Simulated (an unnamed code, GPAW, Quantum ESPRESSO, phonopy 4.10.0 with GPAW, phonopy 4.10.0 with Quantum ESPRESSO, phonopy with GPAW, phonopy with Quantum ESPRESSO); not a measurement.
**Na3Nb (Pm-3m): zone-centre modes from displaced atoms**

Is this structure of Na3Nb (Pm-3m) stable at the zone centre, and do the programs agree?

Program: the unnamed code. Level of theory: DFT PBEsol, scalar-relativistic, plane waves, PAW (first level). Results are calculated unless marked as measured.

Report form: the programs' logs are mostly left out.

The structure was built from a prototype and need not be the compound's stable phase.

## 1. Starting point

It takes space group Pm-3m (No. 221, cubic). Conventional cell: a = 4.984 Å, b = 4.984 Å, c = 4.984 Å, α = 90.00°, β = 90.00°, γ = 90.00°. Nearest to Nb lie 12 Na at 3.52 Å. Nearest to Na lie 8 Na at 3.52 Å and 4 Nb at 3.52 Å. Farther neighbours are not listed.

## 2. A first look

A cheap run with smearing and empty bands tells whether the crystal has a gap, which sets the smearing width and the k meshes later on.

Contents of input.yaml:

```yaml
crystal:
  lattice:
    - [4.98448524, 0.0, 0.0]
    - [0.0, 4.98448524, 0.0]
    - [0.0, 0.0, 4.98448524]
  atoms:
    - { symbol: Nb, position: [0.0, 0.0, 0.0] }
    - { symbol: Na, position: [0.0, 0.5, 0.5] }
    - { symbol: Na, position: [0.5, 0.0, 0.5] }
    - { symbol: Na, position: [0.5, 0.5, 0.0] }
kpoints:
  mp_grid: { grid: [4, 4, 4] }
hamiltonian:
  xc: pbesol
scf:
  occupations: { method: gaussian, width: 0.1 }
output:
  forces: true
  stress: true
  eigenvalues: true
```

On the command line:

```
dft run input.yaml --threads 2 --pin off --max-ram 5120MiB --backend cpu --events-out ev --progress --plain --runs-dir out
```

It took 0.89 s on 2 threads of Intel Xeon 6975P-C (Granite Rapids), shared host; peak memory 0.41 GiB; 1.5 s of CPU time.

Worked out from the results:

| Item | Value |
| --- | --- |
| pressure | -2.969 GPa |
| volume per atom | 30.96 Å³ |
| gap on the k-mesh | 0 eV |

No gap opens on this mesh, so smearing is kept; the start stands at -3.0 GPa.

## 3. Relaxation

Harmonic phonons need atoms free of forces, and the cell at zero pressure is wanted, so the reference level first brings cell and atoms to rest.

Edit input.yaml of step 2 so:

```diff
@@ -11,3 +11,3 @@
 kpoints:
-  mp_grid: { grid: [4, 4, 4] }
+  mp_grid: { grid: [8, 8, 8] }
 hamiltonian:
@@ -20 +20,6 @@
   eigenvalues: true
+relax:
+  adjacent_minimum: "off"
+  f_tol: 0.005
+  max_steps: 80
+  cell: { stress_tol: 0.05 }
```

The job ended after 11 s (2 threads; peak memory 0.5 GiB).

Relaxation path:

```
step  energy less that of the first step (eV)  largest force component (eV/Å)  pressure (GPa)  volume (Å³)
   1                                   0.0000                          0.0000           -2.93       123.84
   2                                  -0.1484                          0.0000           -2.02       114.38
   3                                  -0.2184                          0.0000            1.10        97.79
   4                                  -0.2325                          0.0000           -0.18       103.06
   5                                  -0.2329                          0.0000           -0.01       102.28
  6*                                  -0.2321                          0.0000           -0.01       102.28
```

Relaxation steps marked * repeat the geometry before them on a plane-wave basis chosen anew for their cell, so energy and pressure can jump there.

Forces are held to the 48 operations that the run works with; a distortion that breaks them can't arise in this run.

```
conventional cell, symmetrised  before  after   change
                         a (Å)   4.984  4.677   -6.2 %
                         b (Å)   4.984  4.677   -6.2 %
                         c (Å)   4.984  4.677   -6.2 %
              volume (Å³/atom)   30.96  25.57  -17.4 %
```

The relaxed structure:

```xyz
4
Lattice="4.6766 0.0000 0.0000 0.0000 4.6766 0.0000 0.0000 0.0000 4.6766" Properties=species:S:1:pos:R:3 pbc="T T T"
Nb    0.0000    0.0000    0.0000
Na    0.0000    2.3383    2.3383
Na    2.3383    0.0000    2.3383
Na    2.3383    2.3383    0.0000
```

Numbers from this step:

| Property | Result |
| --- | --- |
| pressure | -0.009576 GPa |
| volume per atom | 25.57 Å³ |

## 4. Relaxing the cell and atoms

The search is taken up again from its last cell.

Edit input.yaml of step 3 so:

```diff
@@ -2,5 +2,5 @@
   lattice:
-    - [4.98448524, 0.0, 0.0]
-    - [0.0, 4.98448524, 0.0]
-    - [0.0, 0.0, 4.98448524]
+    - [4.6766248779, 0.0, 0.0]
+    - [0.0, 4.6766248779, 0.0]
+    - [0.0, 0.0, 4.6766248779]
   atoms:
```

Wall time 3.4 s (2 threads); peak memory 0.47 GiB.

Little changed from the start: no atom moved by 0.005 Å and no cell edge by 0.1 %.

Numbers from this step:

| Item | Value |
| --- | --- |
| pressure | -0.009583 GPa |

## 5. Tight relaxation

Linear response wants forces and stress near zero, so the relaxation is tightened. Mesh or smearing change with it, which can move the cell a little.

input.yaml, the sections that differ from step 4:

```yaml
scf:
  occupations: { method: methfessel_paxton, width: 0.15 }
relax:
  adjacent_minimum: "off"
  f_tol: 0.001
  max_steps: 60
  cell: { stress_tol: 0.01 }
# crystal, kpoints, hamiltonian, output: as in step 4
```

Elapsed: 5.1 s, on 2 threads; peak memory 0.47 GiB; 9.5 s of CPU time.

Little changed from the start: no atom moved by 0.005 Å and no cell edge by 0.1 %.

Numbers from this step:

```yaml
pressure: 1.63e-4 GPa
volume_per_atom: 25.52 Å³
```

The pressure is down to 1.6e-4 GPa, small enough for phonons.

## 6. Linear response in the unnamed code

Linear response needs no supercell and no finite shift, so it serves as the reference.

Contents of input.yaml:

```yaml
crystal:
  lattice:
    - [4.6735760642, 0.0, 0.0]
    - [0.0, 4.6735760642, 0.0]
    - [0.0, 0.0, 4.6735760642]
  atoms:
    - { symbol: Nb, position: [0.0, 0.0, 0.0] }
    - { symbol: Na, position: [0.0, 0.5, 0.5] }
    - { symbol: Na, position: [0.5, 0.0, 0.5] }
    - { symbol: Na, position: [0.5, 0.5, 0.0] }
kpoints:
  mp_grid: { grid: [8, 8, 8] }
hamiltonian:
  xc: pbesol
scf:
  occupations: { method: fermi_dirac, width: 0.1 }
output:
  eigenvalues: true
phonons:
  method: dfpt
```

Elapsed: 37 s, on 2 threads; peak memory 1.2 GiB.

Worked out from the results:

```yaml
sum_rule_residual_before_enforcement: 0.001042 eV/Å²
highest_optical_zone_centre_mode_no_lo_to_term: 204.0 cm⁻¹
lowest_optical_zone_centre_mode: 118.6 cm⁻¹
```

No LO-TO term; unit eigenvectors of the mass-weighted matrix. Modes at Γ, with each element's share of the kinetic energy:

```
mode  frequency (cm⁻¹)  symmetry  Nb %  Na %
   1               0.0       T1u    57    43
   2               0.0       T1u    57    43
   3               0.0       T1u    57    43
   4             118.6       T1u    32    68
   5             118.6       T1u    32    68
   6             118.6       T1u    32    68
   7             159.0       T2u     0   100
   8             159.0       T2u     0   100
   9             159.0       T2u     0   100
  10             204.0       T1u    10    90
  11             204.0       T1u    10    90
  12             204.0       T1u    10    90
```

Displacements in mode 4 (118.6 cm⁻¹), the largest set to 1:
```
Nb1  0.03 -0.06 -0.36
Na2 -0.08  0.04  0.23
Na3 -0.02  0.18  0.23
Na4 -0.02  0.04  1.00
```

Displacements in mode 12 (204.0 cm⁻¹), the largest set to 1:
```
Nb1 -0.28  0.00  0.00
Na2 -0.86  0.02 -0.01
Na3  1.00 -0.02 -0.01
Na4  1.00  0.02  0.01
```

The lowest optical mode at Γ lies at 119 cm⁻¹.

## 7. Displaced cells, GPAW LDA

At the zone centre all cells move alike, so single atoms of the unit cell are moved, by 0.01 Å along the few directions that symmetry leaves unlike. Plane waves don't move with the atoms and converge with the cutoff; the PAW setups add fixed atomic parts.

This step: DFT LDA, scalar-relativistic, plane waves, GPAW PAW setups (GPAW 26.7.0).

Contents of forces.py:

```python
import os
import numpy as np
from ase.io import read, write
from gpaw import GPAW, PW, FermiDirac
from glob import glob
from ase.parallel import parprint, world

def calculator(label):
    return GPAW(mode=PW(600), xc='LDA', kpts={'size': (8, 8, 8), 'gamma': True}, occupations=FermiDirac(0.1),
                convergence={'forces': 1e-4, 'density': 1e-7}, maxiter=200, txt=label + '.txt')

forces = []
for name in sorted(glob('POSCAR-*')):
    atoms = read(name, format='vasp')
    atoms.calc = calculator(name.replace('POSCAR', 'disp'))
    forces.append(atoms.get_forces())
    parprint(name, 'energy', round(atoms.get_potential_energy(), 6), 'eV  largest force', round(float(abs(forces[-1]).max()), 5), 'eV/A', flush=True)
if world.rank == 0:
    np.save('forces.npy', np.array(forces))
```

Contents of POSCAR:

```
Nb Na
 1.0000000000000000
     4.6735760642068138   -0.0000000000000000   -0.0000000000000000
    -0.0000000000000000    4.6735760642068138    0.0000000000000000
    -0.0000000000000000    0.0000000000000000    4.6735760642068138
 Nb  Na 
   1   3
Direct
 -0.0000000000000000 -0.0000000000000000 -0.0000000000000000
 -0.0000000000000000  0.5000000000000000  0.5000000000000000
  0.5000000000000000  0.0000000000000000  0.5000000000000000
  0.5000000000000000  0.5000000000000000  0.0000000000000000
```

Contents of displace.py:

```python
import phonopy
from phonopy.interface.calculator import read_crystal_structure, write_supercells_with_displacements

cell, info = read_crystal_structure('POSCAR', interface_mode='vasp')
ph = phonopy.Phonopy(cell, supercell_matrix=[1, 1, 1], primitive_matrix='P')
ph.generate_displacements(distance=0.01)
write_supercells_with_displacements('vasp', ph.supercell, ph.supercells_with_displacements)
ph.save('phonopy_disp.yaml')
print(len(ph.supercells_with_displacements), 'displaced supercells of', len(ph.supercell), 'atoms')
```

On the command line:

```
python displace.py
mpirun -n 2 gpaw python forces.py
```

The largest force components lie between 0.015 and 0.028 eV/Å.

## 8. Force constants by phonopy, GPAW LDA

Forces over shifts give the constants, symmetry fills in the rest, and the drift of the forces is removed so that the acoustic modes vanish at Γ.

Contents of phonons.py:

```python
import numpy as np
import phonopy

ph = phonopy.load('phonopy_disp.yaml', produce_fc=False, is_nac=False)
f = np.load('forces.npy')
ph.forces = f - f.mean(axis=1, keepdims=True)
ph.produce_force_constants()
ph.symmetrize_force_constants()
ph.run_qpoints([[0, 0, 0]])
print('THz', np.round(ph.qpoints.frequencies[0], 3))
ph.set_irreps([0, 0, 0], degeneracy_tolerance=0.05)
ph.show_irreps()
```

On the command line:

```
python phonons.py
```

Numbers from this step:

```
highest optical zone-centre mode (no LO-TO term) : 194.9 cm⁻¹
lowest optical zone-centre mode                  : 117.7 cm⁻¹
```

No LO-TO term; unit eigenvectors of the mass-weighted matrix. The modes at Γ (shares of kinetic energy by element, %):

```
mode  frequency (cm⁻¹)  symmetry  Nb %  Na %
   1               0.0       T1u    57    43
   2               0.0       T1u    57    43
   3               0.0       T1u    57    43
   4             117.7       T1u    33    67
   5             117.7       T1u    33    67
   6             117.7       T1u    33    67
   7             152.7       T2u     0   100
   8             152.7       T2u     0   100
   9             152.7       T2u     0   100
  10             194.9       T1u    10    90
  11             194.9       T1u    10    90
  12             194.9       T1u    10    90
```

The highest optical mode goes from 204 cm⁻¹ in the first level to 195 cm⁻¹ in the same cell, which was relaxed with PBEsol and not with LDA.

## 9. Side by side: unnamed-code PBEsol and GPAW LDA 600

Both runs label their modes, so like is set beside like.

Worked out from the results:

* root-mean-square difference: 6.41 cm⁻¹
* largest difference: 9.1 cm⁻¹

Optical modes, paired by symmetry label. Frequencies side by side, by row:

```
q (reciprocal lattice)  mode  unnamed PBEsol (cm⁻¹)  GPAW LDA 600 (cm⁻¹)
                 0 0 0     4                 118.6                117.7
                 0 0 0     5                 118.6                117.7
                 0 0 0     6                 118.6                117.7
                 0 0 0     7                   159                152.7
                 0 0 0     8                   159                152.7
                 0 0 0     9                   159                152.7
                 0 0 0    10                   204                194.9
                 0 0 0    11                   204                194.9
                 0 0 0    12                   204                194.9
```

The largest difference on the solved modes is 9.1 cm⁻¹, 4.5 % of the first level's highest frequency, on a mode that goes from 204 to 195 cm⁻¹.

## 10. Forces on displaced atoms, Quantum ESPRESSO PBEsol

Plane waves with PseudoDojo NC potentials: the basis doesn't move with the atoms and converges with the cutoff.

This step: DFT PBEsol, scalar-relativistic, plane waves, PseudoDojo norm-conserving pseudopotentials (Quantum ESPRESSO 7.5).

Contents of forces.py:

```python
import os
import numpy as np
from ase.io import read, write
from ase.calculators.espresso import Espresso, EspressoProfile
from glob import glob

def calculator(label):
    return Espresso(profile=EspressoProfile(command='mpirun -n 2 pw.x -nk 2', pseudo_dir=os.path.abspath('pseudo')), directory=label,
                    pseudopotentials={'Nb': 'Nb.upf', 'Na': 'Na.upf'}, kpts=(8, 8, 8),
                    input_data=dict(ecutwfc=76.0, ecutrho=304.0, occupations='smearing', smearing='fd', degauss=0.00735, conv_thr=1e-10,
                                    mixing_beta=0.7, electron_maxstep=200, tprnfor=True, tstress=False))

forces = []
for name in sorted(glob('POSCAR-*')):
    atoms = read(name, format='vasp')
    atoms.calc = calculator(name.replace('POSCAR', 'disp'))
    forces.append(atoms.get_forces())
    print(name, 'energy', round(atoms.get_potential_energy(), 6), 'eV  largest force', round(float(abs(forces[-1]).max()), 5), 'eV/A', flush=True)
np.save('forces.npy', np.array(forces))
```

POSCAR is that of step 7.

displace.py is that of step 7.

On the command line:

```
python displace.py
python forces.py
```

The largest force components lie between 0.021 and 0.030 eV/Å.

## 11. From forces to phonons, Quantum ESPRESSO PBEsol

phonons.py is that of step 8.

On the command line:

```
python phonons.py
```

Numbers from this step:

- highest optical zone-centre mode (no LO-TO term): 226.8 cm⁻¹
- lowest optical zone-centre mode: 131.7 cm⁻¹

No LO-TO term; unit eigenvectors of the mass-weighted matrix. Modes at Γ, with each element's share of the kinetic energy:

```
mode  frequency (cm⁻¹)  symmetry  Nb %  Na %
   1               0.0       T1u    57    43
   2               0.0       T1u    57    43
   3               0.0       T1u    57    43
   4             131.7       T1u    37    63
   5             131.7       T1u    37    63
   6             131.7       T1u    37    63
   7             192.9       T2u     0   100
   8             192.9       T2u     0   100
   9             192.9       T2u     0   100
  10             226.7       T1u     6    94
  11             226.7       T1u     6    94
  12             226.7       T1u     6    94
```

The highest optical mode goes from 204 cm⁻¹ in the first level to 227 cm⁻¹ in the same cell.

## 12. Side by side: unnamed-code PBEsol and Quantum ESPRESSO PBEsol PseudoDojo 76

Worked out from the results:

```yaml
root_mean_square_difference: 24.74 cm⁻¹
largest_difference: 33.9 cm⁻¹
```

Optical modes, paired by symmetry label. Frequencies side by side, by row:

```
q (reciprocal lattice)  mode  unnamed PBEsol (cm⁻¹)  Quantum ESPRESSO PBEsol PseudoDojo 76 (cm⁻¹)
                 0 0 0     4                 118.6                                         131.7
                 0 0 0     5                 118.6                                         131.7
                 0 0 0     6                 118.6                                         131.7
                 0 0 0     7                   159                                         192.9
                 0 0 0     8                   159                                         192.9
                 0 0 0     9                   159                                         192.9
                 0 0 0    10                   204                                         226.7
                 0 0 0    11                   204                                         226.7
                 0 0 0    12                   204                                         226.7
```

The largest difference on the solved modes is 33.9 cm⁻¹, 17 % of the first level's highest frequency, on a mode that goes from 159 to 193 cm⁻¹. With one functional a miss of this size is no scatter between programs: it points to the potentials or settings of the second run.

## 13. All levels side by side

Results are set side by side.

Optical modes at the zone centre, no LO-TO term. Levels:

```
                                level  volume (Å³/atom)  highest (cm⁻¹)  median (cm⁻¹)  lowest optical (cm⁻¹)  imaginary modes  CPU time (s)
                       unnamed PBEsol             25.52             204            159                  118.6                0            70
                         GPAW LDA 600             25.52           194.9          152.7                  117.7                0             -
Quantum ESPRESSO PBEsol PseudoDojo 76             25.52           226.8          192.9                  131.7                0             -
```

The highest mode spans 194.9 to 226.8 cm⁻¹ over the rows.

## 14. What came out

| Quantity | Value |
| --- | --- |
| space group after relaxation | Pm-3m |
| volume per atom | 25.5 Å³ |
| highest and lowest optical mode, unnamed-code PBEsol | 204 and 119 cm⁻¹ |
| highest and lowest optical mode, GPAW LDA 600 | 195 and 118 cm⁻¹ |
| highest and lowest optical mode, Quantum ESPRESSO PBEsol PseudoDojo 76 | 227 and 132 cm⁻¹ |
| highest optical zone-centre mode (no LO-TO term) (first level) | 204.0 cm⁻¹ |

With unnamed-code PBEsol the optical modes of Na3Nb at the zone centre run from 119 to 204 cm⁻¹, so it is stable at Γ. In the first level's cell, GPAW LDA 600 misses unnamed-code PBEsol by 3.1 %, and Quantum ESPRESSO PBEsol PseudoDojo 76, the farthest of those kept, misses it by 12 % of its highest frequency (root mean square). GPAW LDA 600 and Quantum ESPRESSO PBEsol PseudoDojo 76 stand 15 % apart by the same measure. Run on this crystal but set aside and not shown: CP2K PBEsol DZVP-MOLOPT-SR-GTH (Gaussian sets with semicore s-block shells gave wrong forces in tests; it missed the first level by 362 % in the root mean square). No row of the table has an imaginary mode at the zone centre; other wavevectors were not solved. These are harmonic frequencies at zero temperature: anharmonic shifts and linewidths and thermal expansion are left out. In a metal the frequencies hang on the k mesh and the smearing, most of all near Kohn anomalies. The structure is a hypothetical one, built on a prototype. The electrons are smeared by 0.1 eV in the forces, which acts like an electron temperature; in a metal or semimetal, modes can move by several per cent with it and with the k mesh.

[Host names and launcher messages were left out of these logs when they were recorded.]

[Logs are printed without paths, hosts, clocks, repeated set-up lines and the standing remarks that a program may print on its own settings, such as how far it seeks lower states.]

[Hosts, paths, dates, database ids (printed as entryN), source tags and the programs' standing remarks are cut or masked in the printed files.]
